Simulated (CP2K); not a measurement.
# Core excitations of pyridinium

Where do the core excitations of pyridinium lie (N K edge), and which settings decide that?

Method: linear-response TDDFT with core-valence separation, all-electron GAPW, in CP2K 2026.2.

This is a report of a sequence of runs, with most program output left out.

## 1. Starting point

Bond lengths: C1–C2 1.392 Å, C2–C3 1.389 Å, C3–N4 1.343 Å, N4–C5 1.343 Å, C1–C6 1.392 Å, C5–C6 1.389 Å, C1–H7 1.090 Å, C2–H8 1.088 Å, C3–H9 1.085 Å, N4–H10 1.021 Å, C5–H11 1.085 Å, C6–H12 1.088 Å. Angles: C1–C2–C3 119.1°, C1–C2–H8 120.3°, C3–C2–H8 120.6°, C2–C1–C6 119.7°, C2–C1–H7 120.2°, C6–C1–H7 120.2°, C2–C3–N4 119.9°, C2–C3–H9 123.1°, N4–C3–H9 117.0°, C3–N4–C5 122.4°, C3–N4–H10 118.8°, C5–N4–H10 118.8°, N4–C5–C6 119.9°, N4–C5–H11 117.0°.

## 2. Relaxing the start structure

The start structure is a rough guess, built from the bonding pattern.

run.inp reads:

```
&GLOBAL
  PROJECT mol
  RUN_TYPE GEO_OPT
  PRINT_LEVEL LOW
  PREFERRED_DIAG_LIBRARY SCALAPACK
&END GLOBAL
&MOTION
  &GEO_OPT
    OPTIMIZER BFGS
    MAX_ITER 60
    MAX_FORCE 6.0E-4
    MAX_DR 6.0E-3
    RMS_DR 3.0E-3
  &END GEO_OPT
&END MOTION
&FORCE_EVAL
  &DFT
    BASIS_SET_FILE_NAME BASIS_MOLOPT_UZH
    POTENTIAL_FILE_NAME POTENTIAL_UZH
    CHARGE 1
    &MGRID
      CUTOFF 320
      REL_CUTOFF 40
    &END MGRID
    &POISSON
      PERIODIC NONE
      PSOLVER WAVELET
    &END POISSON
    &SCF
      EPS_SCF 1.0E-6
      MAX_SCF 60
    &END SCF
    &XC
      &XC_FUNCTIONAL PBE
      &END XC_FUNCTIONAL
    &END XC
  &END DFT
  &SUBSYS
    &CELL
      ABC 12 12 12
      PERIODIC NONE
    &END CELL
    &TOPOLOGY
      &CENTER_COORDINATES
      &END CENTER_COORDINATES
    &END TOPOLOGY
    &COORD
      C     1.391200   -0.008200    0.029600
      C     0.699100    1.199100    0.020900
      C    -0.689400    1.181200   -0.008800
      N    -1.343200    0.007900   -0.028600
      C    -0.703000   -1.173000   -0.020800
      C     0.685200   -1.207200    0.008600
      H     2.480900   -0.014600    0.052800
      H     1.240200    2.142900    0.037100
      H    -1.294100    2.081900   -0.017300
      H    -2.364000    0.013900   -0.050400
      H    -1.318100   -2.066500   -0.038400
      H     1.215300   -2.157400    0.015200
    &END COORD
    &KIND C
      BASIS_SET TZV2P-MOLOPT-PBE-GTH-q4
      POTENTIAL GTH-PBE-q4
    &END KIND
    &KIND N
      BASIS_SET TZV2P-MOLOPT-PBE-GTH-q5
      POTENTIAL GTH-PBE-q5
    &END KIND
    &KIND H
      BASIS_SET TZV2P-MOLOPT-PBE-GTH-q1
      POTENTIAL GTH-PBE-q1
    &END KIND
  &END SUBSYS
&END FORCE_EVAL
```

Started as:

```sh
OMP_NUM_THREADS=4 cp2k.psmp -i run.inp -o run.out
```

Run time: 1.9 min. Hardware: 4 threads of Arm Neoverse V1, shared host; peak memory 1.1 GiB; 3.9 min of CPU time.

The optimisation converged. Bond lengths (Å): C1–C2 1.400, C1–C6 1.400, C2–C3 1.386, C3–N4 1.355, N4–C5 1.356, C5–C6 1.386, C–H 1.088 to 1.090, N–H 1.022.

## 3. N K edge, PBEh(45%), aug-cc-pVDZ

One atom of each bonding pattern is excited: N4 (bonded to 2 C and H).

run.inp reads:

```
&GLOBAL
  PROJECT mol
  RUN_TYPE ENERGY
  PRINT_LEVEL LOW
  PREFERRED_DIAG_LIBRARY SCALAPACK
&END GLOBAL
&FORCE_EVAL
  &DFT
    BASIS_SET_FILE_NAME EMSL_BASIS_SETS
    POTENTIAL_FILE_NAME POTENTIAL
    AUTO_BASIS RI_XAS MEDIUM
    CHARGE 1
    &MGRID
      CUTOFF 300
      REL_CUTOFF 50
      NGRIDS 5
    &END MGRID
    &QS
      METHOD GAPW
    &END QS
    &POISSON
      PERIODIC NONE
      PSOLVER WAVELET
    &END POISSON
    &SCF
      SCF_GUESS ATOMIC
      EPS_SCF 1.0E-07
      MAX_SCF 60
    &END SCF
    &XC
      &XC_FUNCTIONAL
        &HYB_GGA_XC_PBEH
          _BETA 0.45
        &END HYB_GGA_XC_PBEH
      &END XC_FUNCTIONAL
      &HF
        FRACTION 0.45
        &MEMORY
          MAX_MEMORY 6000
        &END MEMORY
      &END HF
    &END XC
    &XAS_TDP
      &DONOR_STATES
        DEFINE_EXCITED BY_INDEX
        ATOM_LIST 4
        STATE_TYPES 1s
        N_SEARCH 6
        LOCALIZE
      &END DONOR_STATES
      TAMM_DANCOFF T
      N_EXCITED 30
      GRID N 150 200
      &KERNEL
        RI_REGION 3
        &XC_FUNCTIONAL
          &HYB_GGA_XC_PBEH
            _BETA 0.45
          &END HYB_GGA_XC_PBEH
        &END XC_FUNCTIONAL
        &EXACT_EXCHANGE
          FRACTION 0.45
        &END EXACT_EXCHANGE
      &END KERNEL
    &END XAS_TDP
    &LOCALIZE
    &END LOCALIZE
  &END DFT
  &SUBSYS
    &CELL
      ABC 13 13 13
      PERIODIC NONE
    &END CELL
    &TOPOLOGY
      &CENTER_COORDINATES
      &END CENTER_COORDINATES
    &END TOPOLOGY
    &COORD
      C     1.394019   -0.009660    0.031040
      C     0.702750    1.207482    0.022468
      C    -0.682577    1.198586   -0.010901
      N    -1.332837    0.010125   -0.034463
      C    -0.698198   -1.188615   -0.023437
      C     0.686658   -1.217491    0.009654
      H     2.483234   -0.016759    0.056349
      H     1.228668    2.159580    0.040802
      H    -1.300292    2.093701   -0.017249
      H    -2.354727    0.015599   -0.053684
      H    -1.327083   -2.075993   -0.038830
      H     1.200386   -2.176556    0.018251
    &END COORD
    &KIND C
      BASIS_SET aug-cc-pVDZ
      POTENTIAL ALL
    &END KIND
    &KIND N
      BASIS_SET aug-cc-pVDZ
      POTENTIAL ALL
    &END KIND
    &KIND H
      BASIS_SET aug-cc-pVDZ
      POTENTIAL ALL
    &END KIND
  &END SUBSYS
&END FORCE_EVAL
```

The job ended after 49 s (4 threads; peak memory 2.2 GiB; 2.3 min of CPU time).

192 basis functions. The leading line of an atom is its first one with 35 % of the strongest within 2.5 eV of its lowest line over the strength cut. The first lines with a strength over 0.0015, states within 0.01 eV together:

| atom | energy (eV) | states | strength, one atom |
| --- | --- | --- | --- |
| N4 (bonded to 2 C and H) | 397.14 | 1 | 0.0394 |
|  | 401.01 | 1 | 0.0207 |
|  | 403.59 | 1 | 0.0068 |
|  | 404.03 | 1 | 0.0071 |
|  | 404.51 | 1 | 0.0025 |
|  | 404.67 | 1 | 0.0102 |
|  | 404.80 | 1 | 0.0020 |

On this uncorrected scale the thresholds (GW2X ionisation energy less its shift, from the run below) lie at N4 408.6 eV; lines above them are discretised continuum.

Broadened with Gaussians of full width 0.5 eV, alike atoms added (oscillator strength per eV; rows of zeros left out):

| E (eV) | sum |
| --- | --- |
| 396.50 | 0.001 |
| 396.75 | 0.014 |
| 397.00 | 0.060 |
| 397.25 | 0.064 |
| 397.50 | 0.017 |
| 397.75 | 0.001 |
| 400.50 | 0.002 |
| 400.75 | 0.019 |
| 401.00 | 0.039 |
| 401.25 | 0.020 |
| 401.50 | 0.003 |
| 403.25 | 0.004 |
| 403.50 | 0.012 |
| 403.75 | 0.016 |
| 404.00 | 0.016 |
| 404.25 | 0.013 |
| 404.50 | 0.021 |
| 404.75 | 0.024 |
| 405.00 | 0.013 |
| 405.25 | 0.038 |
| 405.50 | 0.084 |
| 405.75 | 0.051 |
| 406.00 | 0.013 |
| 406.25 | 0.008 |
| 406.50 | 0.005 |
| 406.75 | 0.003 |
| 407.00 | 0.007 |
| 407.25 | 0.014 |
| 407.50 | 0.021 |
| 407.75 | 0.015 |
| 408.00 | 0.006 |
| 408.25 | 0.003 |
| 408.50 | 0.005 |

## 4. GW2X correction, N K edge

Changed: GW2X switched on. The orbitals of the earlier run with this functional and basis are copied in, so most of the SCF is skipped.

run.inp, as its differences from that of step 3:

```diff
@@ -25,3 +25,3 @@
     &SCF
-      SCF_GUESS ATOMIC
+      SCF_GUESS RESTART
       EPS_SCF 1.0E-07
@@ -64,2 +64,4 @@
       &END KERNEL
+      &GW2X
+      &END GW2X
     &END XAS_TDP
```

It took 16 s on 4 threads; peak memory 2.2 GiB; 47 s of CPU time.

The closing ENERGY line (-247.083 Ha) differs from the SCF total energy (-248.409 Ha); it is printed after the GW2X step and isn't used here.

Against PBEh(45%) in aug-cc-pVDZ, the leading line moves by +4.91 eV, to 402.05 eV.

| atom | GW2X shift (eV) | core ionisation energy (eV) | leading line (eV) | term value (eV) |
| --- | --- | --- | --- | --- |
| N4 | 4.91 | 413.55 | 402.05 | 11.50 |

## 5. Another functional, N K edge

Changed: functional from PBEh(45%) to BHandHLYP.

run.inp, as its differences from that of step 3:

```diff
@@ -31,8 +31,7 @@
       &XC_FUNCTIONAL
-        &HYB_GGA_XC_PBEH
-          _BETA 0.45
-        &END HYB_GGA_XC_PBEH
+        &HYB_GGA_XC_BHANDHLYP
+        &END HYB_GGA_XC_BHANDHLYP
       &END XC_FUNCTIONAL
       &HF
-        FRACTION 0.45
+        FRACTION 0.5
         &MEMORY
@@ -56,8 +55,7 @@
         &XC_FUNCTIONAL
-          &HYB_GGA_XC_PBEH
-            _BETA 0.45
-          &END HYB_GGA_XC_PBEH
+          &HYB_GGA_XC_BHANDHLYP
+          &END HYB_GGA_XC_BHANDHLYP
         &END XC_FUNCTIONAL
         &EXACT_EXCHANGE
-          FRACTION 0.45
+          FRACTION 0.5
         &END EXACT_EXCHANGE
```

Wall time 51 s (4 threads); peak memory 2.2 GiB.

Against PBEh(45%) in aug-cc-pVDZ, the leading line moves by +2.39 eV, to 399.53 eV. The next line of N4 over the strength cut lies 3.53 eV higher, against 3.87.

## 6. Another basis, N K edge

Changed: basis from aug-cc-pVDZ to aug-pc-1.

run.inp, as its differences from that of step 3:

```diff
@@ -92,3 +92,3 @@
     &KIND C
-      BASIS_SET aug-cc-pVDZ
+      BASIS_SET aug-pc-1
       POTENTIAL ALL
@@ -96,3 +96,3 @@
     &KIND N
-      BASIS_SET aug-cc-pVDZ
+      BASIS_SET aug-pc-1
       POTENTIAL ALL
@@ -100,3 +100,3 @@
     &KIND H
-      BASIS_SET aug-cc-pVDZ
+      BASIS_SET aug-pc-1
       POTENTIAL ALL
```

Elapsed: 48 s, on 4 threads; peak memory 2.2 GiB; 2.3 min of CPU time.

Against PBEh(45%) in aug-cc-pVDZ, the leading line moves by -0.41 eV, to 396.73 eV; the strength of N4's goes from 0.0394 to 0.0411.

| atom | energy (eV) | states | strength, one atom |
| --- | --- | --- | --- |
| N4 (bonded to 2 C and H) | 396.73 | 1 | 0.0411 |
|  | 400.58 | 1 | 0.0212 |
|  | 403.16 | 1 | 0.0069 |
|  | 403.58 | 2 | 0.0067 |

## 7. Full TDDFT, N K edge

Changed: the Tamm–Dancoff approximation dropped. The orbitals of the earlier run with this functional and basis are copied in, so most of the SCF is skipped.

run.inp, as its differences from that of step 3:

```diff
@@ -25,3 +25,3 @@
     &SCF
-      SCF_GUESS ATOMIC
+      SCF_GUESS RESTART
       EPS_SCF 1.0E-07
@@ -50,3 +50,3 @@
       &END DONOR_STATES
-      TAMM_DANCOFF T
+      TAMM_DANCOFF F
       N_EXCITED 30
```

Wall time 15 s (4 threads); peak memory 2.1 GiB; 44 s of CPU time.

Against PBEh(45%) in aug-cc-pVDZ, the leading lines stay where they were.

## 8. Scalar relativity, N K edge

Changed: relativity from none to ZORA.

run.inp, as its differences from that of step 3:

```diff
@@ -29,2 +29,7 @@
     &END SCF
+    &RELATIVISTIC
+      METHOD ZORA
+      ZORA_TYPE MP
+      TRANSFORMATION ATOM
+    &END RELATIVISTIC
     &XC
```

Wall time 49 s (4 threads); peak memory 2.2 GiB; 2.3 min of CPU time.

Against PBEh(45%) in aug-cc-pVDZ, the leading line moves by +0.55 eV, to 397.69 eV.

## 9. The N K edge level by level

| level | exact exchange (%) | N4 (eV) |
| --- | --- | --- |
| PBEh(45%) | 45 | 397.14 |
| BHandHLYP | 50 | 399.53 |
| PBEh(45%) + GW2X | 45 | 402.05 |

Leading lines.

## 10. What came out

```json
{"N 1s ionisation energy, PBEh(45%) + GW2X": "N4 413.55 eV", "N K edge, leading lines, PBEh(45%) + GW2X": "N4 402.05 eV"}
```

**Reading.** ZORA raises the N K line by 0.55 eV in this basis. At the N K edge the leading line of N4 moves from 397.1 eV (PBEh(45%)) to 399.5 eV (BHandHLYP); with GW2X it lies at 402.1 eV (PBEh(45%)). Lines are vertical, at one geometry, with no vibrational structure. GW2X ionisation energies and lines can be off by 1 to 2 eV either way, and a good line position may hide errors that cancel. These values hold no scalar relativity, about 0.2 eV for N 1s. Rydberg lines, and the discretised continuum above threshold, depend on the basis and the box. The ion (charge +1) is isolated, with no counter-ion or solvent.

[Logs are printed without paths, hosts, clocks, repeated set-up lines and the standing remarks that a program may print on its own settings, such as how far it seeks lower states.]

[Hosts, paths, dates, database ids (printed as entryN), source tags and the programs' standing remarks are cut or masked in the printed files.]
